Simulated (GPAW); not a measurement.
# STM contrast on Hf2COS MXene monolayer, part 2 of 2

Wanted: filled- and empty-state images of Hf2COS MXene monolayer, with its work function.

GPAW 26.7.0; GPAW, PAW setups; layer in a repeated cell with vacuum, relaxation of atoms and in-plane cell (the session's first sound run).

So far. Step 2 (Relaxing the atoms): The relaxation lowered the energy of the cell by 0.671 eV (energies extrapolated to zero smearing; the optimiser's log prints free energies). The largest force left on a free atom is 0.0087 eV/Å.

## Step 3: The slab's potential (continued)

Level of this step: GPAW, PAW setups; slab in vacuum (GPAW).

Tip height over the top atom over a1 and a2. Sample bias -1 V, constant current at the mean current 3.5 Å over the top atom.

Ten even steps from '_' (3.43 Å) to '@' (3.57 Å):
```
..::--------++##****##++--------::..
::--::::::--==++==++==--::::::--::::
==--::::::::--------::::::::--==----
++--::::..::::..::::..::::--++**++**
++----::::::....::::::----++########
++++==--::..__..::--==++++####**####
####++--........--++########****####
##**==--::::::--==**##******++******
****++--::::--++********++++++++****
####==::..::==####********++********
##++--::::--++##********%%%%********
++--::::::--++##**++**%%@@%%**++**##
++--::::--++####**++++%%%%++++**####
++--::--++####**++++******++++**####
==----==**##******++****++******##**
::::::--++######**********######++--
....::--**######********######**--::
__..::==++++++####**####++++++==::..
```
Columns: a1 from 0 to 0.944; rows upwards: a2 from 0 to 0.944.

Local density of states summed over the bias window over a1 and a2. Sample bias -1 V, constant height 3.5 Å over the top atom.

Ten even steps from '_' (4.81 × 1e-7 arbitrary) to '@' (6.82 × 1e-7 arbitrary):
```
__::::------++********++------::::__
::::......::==++==++==::......::::::
==--......::--::::--::......--==----
++--....__..::..::..__....--++**++**
++--::::....____....::::--++********
++++==--::______::--==++++**********
****++::..____..::++****************
****==::::..::::==********++++++****
****++--....--++********++++++++****
****==::__::==**********************
**++::....::++**********%%%%********
++--......--++****++**%%@@%%**++****
++--....--++****++++**%%%%**++++****
++--..--++******++++******++++******
==::::==********++++****++++********
::::::--++**********************++--
____::--************************--::
____::==++++++**********++++++==::__
```
Columns: a1 from 0 to 0.944; rows upwards: a2 from 0 to 0.944.

Tip height over the top atom over a1 and a2. Sample bias 1.5 V, constant current at the mean current 3.5 Å over the top atom.

Ten even steps from '0' (3.44 Å) to '9' (3.56 Å):
```
012334897798433210
123224765674223211
332235433453223355
432345323543234696
444554334554445885
587433333478556765
996323323699766667
775334335777654567
676455467656533565
797545797556545655
984334897666666667
542224576556765567
432234565346643565
433345664356534665
322368765566556786
111598666656666895
001565577557755651
001344597679544310
```
Columns: a1 from 0 to 0.944; rows upwards: a2 from 0 to 0.944.

Local density of states summed over the bias window over a1 and a2. Sample bias 1.5 V, constant height 3.5 Å over the top atom.

Ten even steps from '_' (1.81 × 1e-6 arbitrary) to '@' (2.46 × 1e-6 arbitrary):
```
__..--====++%%@@@@@@@@%%++====--..__
----==----**%%##**##%%**----==------
++==--::==****====****==::--==++****
++==--==++**==--==**++==--==++##@@##
++++********++++********++++**%%%%**
##%%%%**==++++++==**%%%%##**##%%##**
%%@@##==--++++--==##@@%%############
%%@@**====**====**@@%%######**######
%%@@##********##@@%%######++++######
%%@@%%**++**%%@@%%####%%**++**%%####
%%%%**====**%%%%####%%%%%%%%%%%%####
##++--::--++########**%%@@%%**######
++==----==++**####++++%%%%++++####**
++======++**####**++**%%**++**####**
++----++##%%%%######%%%%######%%%%##
--..--**@@%%##################%%@@**
____--**##****############****##**--
____--++++++##%%%%%%%%%%##++++++--__
```
Columns: a1 from 0 to 0.944; rows upwards: a2 from 0 to 0.944.

Force by atom:

| atom | x (eV/Å) | y (eV/Å) | z (eV/Å) | size |
| --- | --- | --- | --- | --- |
| S1 | 0.0000 | 0.0000 | 0.0124 | 0.0124 |
| Hf2 | 0.0000 | 0.0000 | -0.0272 | 0.0272 |
| C3 | 0.0000 | 0.0000 | 0.0363 | 0.0363 |
| Hf4 | 0.0000 | 0.0000 | -0.0681 | 0.0681 |
| O5 | 0.0000 | 0.0000 | 0.0859 | 0.0859 |

The potential is flat to 3.1e-4 eV/Å where it is read, so the vacuum is wide enough.

## Step 4: Outcome

```
work function, upper and lower face : 4.653 and 6.029 eV
dipole along the normal             : 0.0735 e Å
corrugation at -2 V                 : 0.164 Å
corrugation at -1 V                 : 0.139 Å as printed, 0.089 Å or less without short-wave noise
corrugation at 1.5 V                : 0.113 Å as printed, 0.071 Å or less without short-wave noise
```

At -1 V and 1.5 V GPAW's map carries short-wave noise, which can't be real at this height: without waves under 1.5 Å it spans 0.089 Å against 0.14 Å printed and 0.071 Å against 0.11 Å printed. The reading below uses the filtered value, which may still be too high. The corrugation at constant current is largest at -2 V, where the tip height varies by 0.16 Å over the cell. Negative sample bias images filled states, positive bias empty ones. The two faces differ by 1.4 eV, the step that the slab's dipole makes (e p/(ε0 A) gives 1.4 eV), so the dipole layer is needed. The images are of Tersoff-Hamann type: an s-wave tip, no tip-sample forces, heights closer than in a microscope. The relaxation of atoms and cell ran in a fully periodic cell without the dipole layer, so the atoms of this polar layer felt a small spurious field. The layer's cell and atoms come from the relaxation; spin-orbit coupling and temperature are left out.

What the underlying runs cost (GPAW, PBE, Hf2CSO, 5 atoms, k-mesh 12×12), all on 1 thread of Intel Xeon Platinum 8581C at 2.10GHz (Emerald Rapids), shared host:

| run | cutoff | wall time |
| --- | --- | --- |
| relaxation | 600 eV | 8 min |
| whole script | 500 eV | 2.9 min |

[Logs are printed without paths, hosts, clocks, repeated set-up lines and the standing remarks that a program may print on its own settings, such as how far it seeks lower states.]

[Hosts, paths, dates, database ids (printed as entryN), source tags and the programs' standing remarks are cut or masked in the printed files.]
